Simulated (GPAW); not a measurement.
Records of electronic-structure calculations.

## Work function of Si/Ta(110) at several levels

The cell holds 5 atoms: 4 Ta and 1 Si. Cell: a = 2.867 Å, b = 2.867 Å, c = 27.506 Å, α = 90.0°, β = 90.0°, γ = 70.5°. Vacuum lies along c.

```
method                              : GPAW, PAW setups; slab in vacuum (and 2 further levels or steps)
program                             : GPAW 26.7.0
settings of one run                 : mode pw, cutoff 400 eV, PBE, k mesh (12, 12), fermi-dirac smearing, smearing width 0.1 eV, nbands 200, dipole on, probe 6.8 Å
cost                                : 10 runs, 3.1 h in all on 1 thread of Arm Neoverse V2, shared host (the runs of this entry)
notes                               : The in-plane lattice was kept as typed, which isn’t the functional’s own and leaves some strain; spin-orbit coupling and temperature are left out.
work function, upper and lower face : 5.294 and 4.782 eV
dipole along the normal             : -0.0220 e Å
```

With plane waves and PBE the work function is 5.29 eV on the upper face and 4.78 eV on the lower. The two faces differ by 0.51 eV, the step that the slab's dipole makes (e p/(ε0 A) gives 0.51 eV), so the dipole layer is needed.

[Logs are printed without paths, hosts, clocks, repeated set-up lines and the standing remarks that a program may print on its own settings, such as how far it seeks lower states.]

[Hosts, paths, dates, database ids (printed as entryN), source tags and the programs' standing remarks are cut or masked in the printed files.]
